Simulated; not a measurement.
**LaBi (model cell, started as wurtzite): phonons and vibrational spectra**

How does LaBi (model cell, started as wurtzite) vibrate, and is this structure a minimum?

Calculated with an electronic-structure code; DFT r2SCAN, scalar-relativistic, plane waves, PAW.

The structure was built from a prototype and need not be the compound's stable phase.

## 1. The starting structure

The structure is hexagonal, space group P6_3mc (No. 186). Conventional cell: a = 5.112 Å, b = 5.112 Å, c = 8.347 Å, α = 90.00°, β = 90.00°, γ = 120.00°. Nearest to La lie 4 Bi at 3.13 Å. Nearest to Bi lie 4 La at 3.13 Å. Farther neighbours are not listed.

As a file:

```cif
data_structure
_symmetry_space_group_name_H-M 'P6_3mc'
_symmetry_Int_Tables_number 186
_cell_length_a 5.1116
_cell_length_b 5.1116
_cell_length_c 8.3472
_cell_angle_alpha 90.000
_cell_angle_beta 90.000
_cell_angle_gamma 120.000
_cell_volume 188.88
loop_
_atom_site_label
_atom_site_type_symbol
_atom_site_symmetry_multiplicity
_atom_site_Wyckoff_symbol
_atom_site_fract_x
_atom_site_fract_y
_atom_site_fract_z
_atom_site_occupancy
La1 La 2 b 0.33333 0.66667 0.00000 1
Bi1 Bi 2 b 0.33333 0.66667 0.37500 1
```

## 2. Bringing the structure to rest, k-mesh 6×6×4, smearing width 0.02 eV

The cell and atoms are relaxed, since residual forces and stress would shift the frequencies.

File input.yaml:

```yaml
crystal:
  lattice:
    - [5.1116, 0.0, 0.0]
    - [-2.5558, 4.42677, 0.0]
    - [0.0, 0.0, 8.34723]
  atoms:
    - { symbol: La, position: [0.333333, 0.666667, 0.0] }
    - { symbol: La, position: [0.666667, 0.333333, 0.5] }
    - { symbol: Bi, position: [0.333333, 0.666667, 0.375] }
    - { symbol: Bi, position: [0.666667, 0.333333, 0.875] }
kpoints:
  mp_grid: { grid: [6, 6, 4] }
hamiltonian:
  xc: r2scan
scf:
  occupations: { method: gaussian, width: 0.02 }
output:
  forces: true
  stress: true
  eigenvalues: true
relax:
  adjacent_minimum: "off"
  f_tol: 0.005
  max_steps: 80
  cell: { stress_tol: 0.05 }
```

On the command line:

```console
dft run input.yaml --threads 4 --pin off --max-ram 7168MiB --backend cpu --events-out ev --progress --plain --runs-dir out
```

Numbers of over 12 decimals in the logs are rounded to 6 here.

What it wrote:

```text
Warning: the atoms were moved onto the symmetric positions of the space group found under crystal.symmetry.tolerance 1.0e-5 (fractional; no operation is sought that the atoms, as they stand in a round, miss by more than twice it, and no atom is moved by as much as it), and the run uses the moved positions. Before a round's move an operation carried an atom to 5.11e-6 Å from where it should land, the largest such dist [...]
Engine: dft, aarch64-unknown-linux-gnu
Pseudopotentials: kind: paw
Pseudopotential: La, paw, valence charge 11, recommended cutoff 500 eV (meta_gga), La.paw
Pseudopotential: Bi, paw, valence charge 15, recommended cutoff 500 eV (meta_gga), Bi.paw
Functional definition: r2SCAN
  parameter k0 = 0.174
  parameter k1 = 0.065
  parameter a1 = 4.9479
  exchange = r2scan_x(k0 = k0, k1 = k1, a1 = a1)
  correlation = r2scan_c
Crystal: 4 atoms, lattice volume = 188.880 Å³
Basis set: ecut = 500 eV, 4795 PW (Γ), exchange–correlation on 160×160×256 points (64 copies of the dense FFT grid, shifted against one another)
Bands: 32, of which v1, the nominal top of the filled ones, is band 26 counted from 1 (25 counted from 0)
Symmetry: 12 space group operations
Space group: P63mc (ITA 186), of the structure as read, at distance tolerance 5.7e-5 Å
k-points: 21 of 144 (time reversal used)
Non-local potential: La, projectors of the file, l = 0: 3, l = 1: 2, l = 2: 2, l = 3: 3
Non-local potential: Bi, projectors of the file, l = 0: 2, l = 1: 2, l = 2: 2, l = 3: 2
PAW form: soft (Blöchl's): semilocal exchange-correlation on the pseudo side does not see the compensation charge
PAW frozen core: La, regenerated for the run's functional (the file was generated under x = pbe(κ = 0.804, μ = 0.219515), c = pbe(β = 0.066725))
PAW frozen core: Bi, regenerated for the run's functional (the file was generated under x = pbe(κ = 0.804, μ = 0.219515), c = pbe(β = 0.066725))
PAW one-centre angular grid: La, 974 points (default); XC on 160 Gauss nodes
PAW one-centre angular grid: Bi, 590 points (default); XC on 160 Gauss nodes
Initial density: superposition of atomic densities (neutral atoms: chi_scale 0, normalization atom), corrected by the library's trained network
Initial wavefunctions: pseudopotential atomic-orbital guess
Functional: x = r2scan, c = r2scan; τ floored in thin density (d = 2e-4 eV/Å³)
SCF iter   1: F=—  HF=-37354.539063 eV  |F-HF|=—  |Δ(HF+E_count)|=         —  Δρ=7.06e-3  dr2=1.67e-1  dr2_τ=1.44e-2  ethr=1.77e-3  ⟨swp⟩=8.6  Hψ=3546  notcnv=0
preconditioner: auto → Resta (q_TF=auto, 2.201 Å⁻¹)  ε∞=4.6  [insulator: Δε(μ)=1.649 eV  Ē_g=5.658 eV  σ=0.020 eV  W_gap=1.00  n_scr=34 (ndim 8)  ℏωp=10.8 eV  f_vac=0.064  D(μ)=0.00/eV (n_scr^D=0)  ε∞_Penn≈4.6]
SCF iter   2: F=—  HF=-37354.567197 eV  |F-HF|=—  |Δ(HF+E_count)|=   2.81e-2  Δρ=2.72e-3  dr2=2.62e-2  dr2_τ=1.48e-3  ethr=3.21e-4  ⟨swp⟩=6.5  Hψ=1805  notcnv=0  defer=35
SCF iter   3: F=—  HF=-37354.562226 eV  |F-HF|=—  |Δ(HF+E_count)|=   4.97e-3  Δρ=6.09e-4  dr2=9.80e-4  dr2_τ=4.70e-5  ethr=5.04e-5  ⟨swp⟩=7.2  Hψ=1683  notcnv=0  defer=35
SCF iter   4: F=—  HF=-37354.562557 eV  |F-HF|=—  |Δ(HF+E_count)|=   3.30e-4  Δρ=1.83e-4  dr2=1.61e-4  dr2_τ=2.46e-6  ethr=1.88e-6  ⟨swp⟩=3.0  Hψ=1490  notcnv=0  defer=35
SCF iter   5: F=—  HF=-37354.562592 eV  |F-HF|=—  |Δ(HF+E_count)|=   3.58e-5  Δρ=5.03e-5  dr2=1.11e-5  dr2_τ=1.33e-7  ethr=3.09e-7  ⟨swp⟩=2.0  Hψ=954  notcnv=0  defer=35
SCF iter   6: F=—  HF=-37354.562697 eV  |F-HF|=—  |Δ(HF+E_count)|=   1.05e-4  Δρ=1.41e-5  dr2=6.10e-7  dr2_τ=1.96e-8  ethr=2.13e-8  ⟨swp⟩=2.0  Hψ=1202  notcnv=0  defer=35
SCF iter   7: F=-37354.562697 eV  HF=-37354.562697 eV  |F-HF|=3.88e-8  |Δ(HF+E_count)|=   1.99e-7  Δρ=5.19e-6  dr2=7.36e-8  dr2_τ=1.11e-9  ethr=1.92e-10  ⟨swp⟩=19.9  Hψ=4838  notcnv=0
SCF 1 converged in 7 iterations: F = -37354.562697 eV  dr2 = 7.36e-8
  greatest PAW one-centre occupation: 0.983 electrons in one spin orbital (limit 2), on the Bi atom at site 2 (counted from 0), in its partial waves of l = 2
relax step   1: F+E_penalty+E_count = -37354.56269749 eV  Δ(F+E_penalty+E_count) = +0.000e0 eV  max|allowed force component| = 1.176e-1 eV/Å  Δτ_max = 0.0000 Å  P = +2.097 GPa  Ω = 188.880 Å³  (7 SCF iters, dr2 threshold 1.00e-7 eV, accepted)
Crystal: 4 atoms, lattice volume = 206.652 Å³
Basis set: ecut = 500 eV, 5215 PW (Γ), exchange–correlation on 160×160×256 points (64 copies of the dense FFT grid, shifted against one another)
Initial density: handed on by an earlier stage of this run
Initial wavefunctions: those handed on with the density
iter 1 solved again at ethr=7.92e-5 eV; its pass at ethr=3.10e-3 eV (dr2=4.12e-2 eV) is discarded
SCF iter   1: F=—  HF=-37354.020541 eV  |F-HF|=—  |Δ(HF+E_count)|=         —  Δρ=4.00e-3  dr2=4.20e-2  dr2_τ=3.33e-1  ethr=7.92e-5  ⟨swp⟩=2.3  Hψ=5932  notcnv=0
preconditioner: auto → Resta (q_TF=auto, 2.168 Å⁻¹)  ε∞=5.2  [insulator: Δε(μ)=1.701 eV  Ē_g=5.065 eV  σ=0.020 eV  W_gap=1.00  n_scr=34 (ndim 8)  ℏωp=10.3 eV  f_vac=0.105  D(μ)=0.00/eV (n_scr^D=0)  ε∞_Penn≈5.2]
SCF iter   2: F=—  HF=-37354.661419 eV  |F-HF|=—  |Δ(HF+E_count)|=   6.41e-1  Δρ=2.43e-3  dr2=1.74e-2  dr2_τ=2.63e-4  ethr=7.92e-5  ⟨swp⟩=5.7  Hψ=1651  notcnv=0  defer=2
SCF iter   3: F=—  HF=-37354.662890 eV  |F-HF|=—  |Δ(HF+E_count)|=   1.47e-3  Δρ=1.05e-3  dr2=4.16e-3  dr2_τ=1.97e-4  ethr=3.36e-5  ⟨swp⟩=6.5  Hψ=1694  notcnv=0  defer=2
SCF iter   4: F=—  HF=-37354.662768 eV  |F-HF|=—  |Δ(HF+E_count)|=   1.23e-4  Δρ=5.03e-4  dr2=1.22e-3  dr2_τ=1.14e-5  ethr=8.00e-6  ⟨swp⟩=4.8  Hψ=1391  notcnv=0  defer=2
SCF iter   5: F=—  HF=-37354.662913 eV  |F-HF|=—  |Δ(HF+E_count)|=   1.45e-4  Δρ=1.50e-4  dr2=9.82e-5  dr2_τ=1.65e-6  ethr=2.35e-6  ⟨swp⟩=3.6  Hψ=1117  notcnv=0  defer=5
SCF iter   6: F=—  HF=-37354.663034 eV  |F-HF|=—  |Δ(HF+E_count)|=   1.22e-4  Δρ=3.95e-5  dr2=3.80e-6  dr2_τ=1.88e-7  ethr=1.89e-7  ⟨swp⟩=2.0  Hψ=1170  notcnv=0  defer=4
SCF iter   7: F=—  HF=-37354.663036 eV  |F-HF|=—  |Δ(HF+E_count)|=   1.25e-6  Δρ=1.45e-5  dr2=8.28e-7  dr2_τ=2.70e-8  ethr=7.30e-9  ⟨swp⟩=2.3  Hψ=1356  notcnv=0  defer=4
SCF iter   8: F=-37354.663036 eV  HF=-37354.663036 eV  |F-HF|=2.03e-8  |Δ(HF+E_count)|=   1.15e-7  Δρ=3.62e-6  dr2=4.65e-8  dr2_τ=7.34e-10  ethr=7.69e-10  ⟨swp⟩=14.5  Hψ=4118  notcnv=0
SCF 2 converged in 8 iterations: F = -37354.663036 eV  dr2 = 4.65e-8
  greatest PAW one-centre occupation: 0.983 electrons in one spin orbital (limit 2), on the Bi atom at site 3 (counted from 0), in its partial waves of l = 2
[...]
relax step   3: F+E_penalty+E_count = -37354.77454809 eV  Δ(F+E_penalty+E_count) = -1.115e-1 eV  max|allowed force component| = 9.864e-2 eV/Å  Δτ_max = 0.0663 Å  P = -0.842 GPa  Ω = 202.218 Å³  energy of the carried Pulay correction = -1.709e-3 eV  (7 SCF iters, dr2 threshold 4.00e-7 eV, accepted)
[...]
relax step   4: F+E_penalty+E_count = -37354.94789798 eV  Δ(F+E_penalty+E_count) = -1.733e-1 eV  max|allowed force component| = 2.761e-1 eV/Å  Δτ_max = 0.0703 Å  P = -0.188 GPa  Ω = 193.908 Å³  energy of the carried Pulay correction = -6.580e-4 eV  (7 SCF iters, dr2 threshold 4.00e-7 eV, accepted)
[...]
relax step   5: F+E_penalty+E_count = -37355.26608228 eV  Δ(F+E_penalty+E_count) = -3.182e-1 eV  max|allowed force component| = 3.049e-1 eV/Å  Δτ_max = 0.1277 Å  P = -1.136 GPa  Ω = 192.203 Å³  energy of the carried Pulay correction = -4.368e-4 eV  (8 SCF iters, dr2 threshold 4.00e-7 eV, accepted)
[...]
relax step   6: F+E_penalty+E_count = -37355.58608450 eV  Δ(F+E_penalty+E_count) = -3.200e-1 eV  max|allowed force component| = 2.396e-1 eV/Å  Δτ_max = 0.1326 Å  P = -1.596 GPa  Ω = 190.156 Å³  energy of the carried Pulay correction = -1.686e-4 eV  (7 SCF iters, dr2 threshold 4.00e-7 eV, accepted)
[...]
relax step   7: F+E_penalty+E_count = -37355.51544664 eV  Δ(F+E_penalty+E_count) = +7.064e-2 eV  max|allowed force component| = 7.349e-1 eV/Å  Δτ_max = 0.1577 Å  P = +1.314 GPa  Ω = 179.165 Å³  energy of the carried Pulay correction = +1.322e-3 eV  (7 SCF iters, dr2 threshold 4.00e-7 eV, rejected (line search))
[...]
relax step   8: F+E_penalty+E_count = -37355.68072221 eV  Δ(F+E_penalty+E_count) = -9.464e-2 eV  max|allowed force component| = 2.727e-2 eV/Å  Δτ_max = 0.0677 Å  P = +0.073 GPa  Ω = 181.294 Å³  energy of the carried Pulay correction = +1.027e-3 eV  (11 SCF iters, accepted)
[...]
relax step   9: F+E_penalty+E_count = -37355.68099998 eV  Δ(F+E_penalty+E_count) = -2.778e-4 eV  max|allowed force component| = 1.146e-3 eV/Å  Δτ_max = 0.0055 Å  P = +0.001 GPa  Ω = 181.638 Å³  energy of the carried Pulay correction = +9.791e-4 eV  (6 SCF iters, dr2 threshold 4.65e-8 eV, accepted)
Basis set: ecut = 500 eV, 4591 PW (Γ), exchange–correlation on 180×180×200 points (64 copies of the dense FFT grid, shifted against one another)
Initial wavefunctions: pseudopotential atomic-orbital guess (no wavefunctions were taken with the density)
iter 1 solved again at ethr=2.42e-7 eV; its pass at ethr=3.10e-3 eV (dr2=1.26e-4 eV) is discarded
SCF iter   1: F=—  HF=-37355.667965 eV  |F-HF|=—  |Δ(HF+E_count)|=         —  Δρ=5.65e-4  dr2=5.80e-5  dr2_τ=5.56e-5  ethr=2.42e-7  ⟨swp⟩=5.2  Hψ=5456  notcnv=0
preconditioner: auto → Resta (q_TF=auto, 2.215 Å⁻¹)  ε∞=5.2  [insulator: Δε(μ)=0.145 eV  Ē_g=5.359 eV  σ=0.020 eV  W_gap=1.00  n_scr=22 (ndim 8)  ℏωp=11.0 eV  f_vac=0.107  D(μ)=0.00/eV (n_scr^D=0)  ε∞_Penn≈5.2]
SCF iter   2: F=—  HF=-37355.680974 eV  |F-HF|=—  |Δ(HF+E_count)|=   1.30e-2  Δρ=2.85e-4  dr2=7.42e-6  dr2_τ=5.55e-5  ethr=1.12e-7  ⟨swp⟩=3.2  Hψ=1388  notcnv=0
SCF iter   3: F=—  HF=-37355.683245 eV  |F-HF|=—  |Δ(HF+E_count)|=   2.27e-3  Δρ=1.33e-4  dr2=2.70e-6  dr2_τ=1.17e-5  ethr=1.43e-8  ⟨swp⟩=2.1  Hψ=994  notcnv=0
SCF iter   4: F=—  HF=-37355.683659 eV  |F-HF|=—  |Δ(HF+E_count)|=   4.14e-4  Δρ=7.90e-6  dr2=4.18e-7  dr2_τ=6.49e-9  ethr=5.20e-9  ⟨swp⟩=2.0  Hψ=1224  notcnv=0
SCF iter   5: F=—  HF=-37355.683659 eV  |F-HF|=—  |Δ(HF+E_count)|=   1.66e-7  Δρ=4.23e-6  dr2=1.61e-7  dr2_τ=7.96e-10  ethr=8.04e-10  ⟨swp⟩=2.0  Hψ=797  notcnv=0
SCF iter   6: F=—  HF=-37355.683659 eV  |F-HF|=—  |Δ(HF+E_count)|=   1.45e-8  Δρ=2.37e-6  dr2=5.02e-8  dr2_τ=1.70e-10  ethr=3.09e-10  ⟨swp⟩=2.4  Hψ=1134  notcnv=0
SCF iter   7: F=—  HF=-37355.683659 eV  |F-HF|=—  |Δ(HF+E_count)|=   4.68e-9  Δρ=5.11e-7  dr2=1.98e-9  dr2_τ=1.23e-11  ethr=9.65e-11  ⟨swp⟩=2.0  Hψ=884  notcnv=0
SCF iter   8: F=—  HF=-37355.683659 eV  |F-HF|=—  |Δ(HF+E_count)|=  8.73e-11  Δρ=9.89e-8  dr2=6.25e-11  dr2_τ=2.95e-13  ethr=3.80e-12  ⟨swp⟩=2.0  Hψ=854  notcnv=0
SCF iter   9: F=-37355.683659 eV  HF=-37355.683659 eV  |F-HF|=7.28e-12  |Δ(HF+E_count)|=    0.00e0  Δρ=1.53e-8  dr2=4.02e-13  dr2_τ=1.87e-14  ethr=1.00e-12  ⟨swp⟩=9.1  Hψ=3355  notcnv=0
SCF 10 converged in 9 iterations: F = -37355.683659 eV  dr2 = 4.02e-13
relax step  10: F+E_penalty+E_count = -37355.68365900 eV  Δ(F+E_penalty+E_count) = -2.659e-3 eV  max|allowed force component| = 1.134e-3 eV/Å  Δτ_max = 0.0000 Å  P = -0.002 GPa  Ω = 181.638 Å³  stress off target by 3.87e-3 GPa  SCF on the basis re-selected at this cell (its energy is not comparable with the rows above)  (9 SCF iters)
basis re-selected at this cell: Δ(F+E_penalty+E_count) = -2.659e-3 eV, ΔP = -0.003 GPa vs the last step (what re-selecting the basis moved, of the pressure what is left beyond the Pulay correction that the steps carried, after the strain that the cell walked since its last selection, with what the two solves' SCF thresholds leave and, on support functions, any second-order correction that the steps lacked; it is no measure of the basis error at this ecutwfc). The dense FFT grid was sized anew with the basis: this SCF ran on 45×45×50 points, the steps before it on 40×40×64, so part of this shift can come from that change (see relax.cell in the input reference). [rest of the remark cut]
SCF converged after 9 iterations
Free energy (F): -37355.683659 eV
Harris-Foulkes:  -37355.683659 eV  (|F-HF|=7.28e-12)
Internal energy: -37355.683659 eV  (E = F + TS)
E sigma→0 (E₀):  -37355.683659 eV
Fermi energy:    7.538762 eV
--- Per-component energies (eV) ---
  E_band       = -471.816086
  E_kinetic    = 986.491694
  E_local      = -4804.779315  (includes V_loc(G=0)·N_el)
  E_nonlocal   = 1305.039629
  E_hartree    = 1676.405081
  E_xc         = -542.768007
  E_vxc        = -629.254924  (∫ρ·V_xc dr)
  E_paw        = -32255.044170  (= ΣΔE_a)
  E_vpaw       = -720.001187  (= ΣTr[D̂ρ^β])
  E_aug_tail   = -0.000531  (compensation charges beyond the density's cutoff)
  E_vtau       = 37.878378  (kinetic-family band-sum trace: ∫τ·v_τ [+ j·A + Jᵃ·Aᵃ] dr)
  E_ewald      = -3722.916159
  E_core_change = 1.888119  (= ΣΔE_core)
  E_smearing   = -0.000000  (= −TS)
  E_closure    = 0.000000  (closes the sum)
  Σ components = -37355.683659   (vs F -37355.683659, Δ=0.00e0)
--- Forces (eV/Å), atoms counted from 1 ---
  atom   1  La     0.00000000    -0.00000000    -0.00113436
  atom   2  La     0.00000000     0.00000000    -0.00113436
  atom   3  Bi     0.00000000    -0.00000000     0.00113437
  atom   4  Bi     0.00000000     0.00000000     0.00113437
  max |Σ_I F_I| component: 2.41e-8 eV/Å
--- Stress (GPa, compression-positive) ---
       -0.000492       0.000000      -0.000000
        0.000000      -0.000492       0.000000
       -0.000000       0.000000      -0.003869
  P = ⅓ Tr σ = -0.0016 GPa (-0.016 kbar)
--- Band table (eV; the first three rows and the last of 21) ---
  k-point 0: bands = [... 22 lower, 5.7477, 5.7477, 5.8881, 7.4683, 8.3668, 8.3668, 8.6008, 9.1606, ... 2 higher]
  k-point 1: bands = [... 22 lower, 5.5640, 5.6250, 5.6250, 6.1833, 8.7153, 8.7153, 8.7278, 9.1629, ... 2 higher]
  k-point 2: bands = [... 22 lower, 5.5080, 5.5080, 5.5080, 5.5080, 8.9827, 8.9827, 9.1090, 9.1090, ... 2 higher]
  k-point 20: bands = [... 22 lower, 5.9668, 5.9668, 5.9792, 5.9792, 8.6034, 8.6034, 9.0805, 9.0805, ... 2 higher]
--- Relaxed structure (9 steps of the walk, 8 accepted, 1 SCFs on fresh bases) ---
  F+E_penalty+E_count = -37355.68365900 eV   max|allowed force component| = 1.134e-3 eV/Å   (the final SCF, on the basis selected at the relaxed cell)
  cell:  # Å, volume = 181.6379 Å³
    - [5.639585, 0, 0]
    - [-2.819793, 4.884024, 0]
    - [0, 0, 6.594495]
  atoms:
    - { symbol: La, position: [0.333333, 0.666667, -0.062471] }
    - { symbol: La, position: [0.666667, 0.333333, 0.437529] }
    - { symbol: Bi, position: [0.333333, 0.666667, 0.437471] }
    - { symbol: Bi, position: [0.666667, 0.333333, 0.937471] }
```

Wall time 82 s (4 threads of Arm Neoverse V2, shared host); peak memory 0.89 GiB.

Relaxation path:

```csv
step,energy less that of the first step (eV),largest force component (eV/Å),pressure (GPa),volume (Å³)
1,0.0000,0.1176,2.10,188.88
2,-0.1003,0.0561,-1.08,206.65
3,-0.2119,0.0986,-0.84,202.22
4,-0.3852,0.2761,-0.19,193.91
5,-0.7034,0.3049,-1.14,192.20
6,-1.0234,0.2396,-1.60,190.16
7,-0.9527,0.7349,1.31,179.17
8,-1.1180,0.0273,0.07,181.29
9,-1.1183,0.0011,0.00,181.64
10*,-1.1210,0.0011,0.00,181.64
```

Relaxation steps marked * repeat the geometry before them on a plane-wave basis chosen anew for their cell, so energy and pressure can jump there. Relaxation step 7 was tried and not accepted.

The run keeps the 12 symmetry operations that it works with, so distortions that break them were not tested.

```csv
cell as run,before,after,change
a (Å),5.112,5.640,+10.3 %
b (Å),5.112,5.640,+10.3 %
c (Å),8.347,6.594,-21.0 %
volume (Å³/atom),47.22,45.41,-3.8 %
```

The atoms that moved most (Å, as changes of fractional coordinates times the final cell):

```csv
atom,dx,dy,dz,length
Bi4,0.000,0.000,0.412,0.412
La1,0.000,0.000,-0.412,0.412
La2,0.000,0.000,-0.412,0.412
Bi3,0.000,0.000,0.412,0.412
```

Final coordinates:

```cif
data_structure
_symmetry_space_group_name_H-M 'P 1'
_symmetry_Int_Tables_number 1
_cell_length_a 5.6396
_cell_length_b 5.6396
_cell_length_c 6.5945
_cell_angle_alpha 90.000
_cell_angle_beta 90.000
_cell_angle_gamma 120.000
_cell_volume 181.64
loop_
_atom_site_label
_atom_site_type_symbol
_atom_site_fract_x
_atom_site_fract_y
_atom_site_fract_z
_atom_site_occupancy
La1 La 0.33333 0.66667 0.93753 1
La2 La 0.66667 0.33333 0.43753 1
Bi3 Bi 0.33333 0.66667 0.43747 1
Bi4 Bi 0.66667 0.33333 0.93747 1
```

Numbers from this step:

```yaml
pressure: -0.001618 GPa
volume_per_atom: 45.41 Å³
gap_on_the_k_mesh: 0.1427 eV
direct_gap_on_mesh: 0.5447 eV
```

In this step the volume went from 47.22 to 45.41 Å³/atom.

## 3. Bringing the structure to rest, k-mesh 6×6×6, smearing width 0.01 eV

The relaxation is repeated from its end, on the mesh and smearing that suit the cell and gap now reached.

input.yaml, the sections that differ from step 2:

```yaml
crystal:
  lattice:
    - [5.6395854204, 0.0, 0.0]
    - [-2.8197927102, 4.8840242409, 0.0]
    - [0.0, 0.0, 6.5944950558]
  atoms:
    - { symbol: La, position: [0.3333333333, 0.6666666667, -0.0624713556] }
    - { symbol: La, position: [0.6666666667, 0.3333333333, 0.4375286444] }
    - { symbol: Bi, position: [0.3333333333, 0.6666666667, 0.4374713556] }
    - { symbol: Bi, position: [0.6666666667, 0.3333333333, 0.9374713556] }
kpoints:
  mp_grid: { grid: [6, 6, 6] }
scf:
  occupations: { method: gaussian, width: 0.01 }
# hamiltonian, output, relax: as in step 2
```

What it wrote:

```text
[...]
Crystal: 4 atoms, lattice volume = 181.638 Å³
Basis set: ecut = 500 eV, 4591 PW (Γ), exchange–correlation on 180×180×200 points (64 copies of the dense FFT grid, shifted against one another)
Bands: 32, of which v1, the nominal top of the filled ones, is band 26 counted from 1 (25 counted from 0)
Symmetry: 12 space group operations
[...]
--- Relaxed structure (1 steps of the walk, 1 accepted, 1 SCFs on fresh bases) ---
[...]
cell:  # Å, volume = 181.6379 Å³
    - [5.639585, 0.0, 0.0]
    - [-2.819793, 4.884024, 0.0]
    - [0.0, 0.0, 6.5944950558]
  atoms:
    - { symbol: La, position: [0.333333, 0.666667, -0.062471] }
    - { symbol: La, position: [0.666667, 0.333333, 0.437529] }
    - { symbol: Bi, position: [0.333333, 0.666667, 0.437471] }
    - { symbol: Bi, position: [0.666667, 0.333333, 0.937471] }
[key lines of the parts left out:]
SCF converged after 5 iterations
Free energy (F): -37355.686398 eV
Fermi energy:    7.539476 eV
P = ⅓ Tr σ = -0.0073 GPa (-0.073 kbar)
```

The job ended after 18 s (4 threads; peak memory 0.9 GiB).

Little changed from the start: no atom moved by 0.005 Å and no cell edge by 0.1 %.

This step gave:

* pressure: -0.007332 GPa
* gap on the k-mesh: 0.1429 eV
* direct gap on mesh: 0.5458 eV

In this step the volume went from 45.41 to 45.41 Å³/atom.

(Continued in part 2 of 2.)

[Logs are printed without paths, hosts, clocks, repeated set-up lines and the standing remarks that a program may print on its own settings, such as how far it seeks lower states.]

[Hosts, paths, dates, database ids (printed as entryN), source tags and the programs' standing remarks are cut or masked in the printed files.]
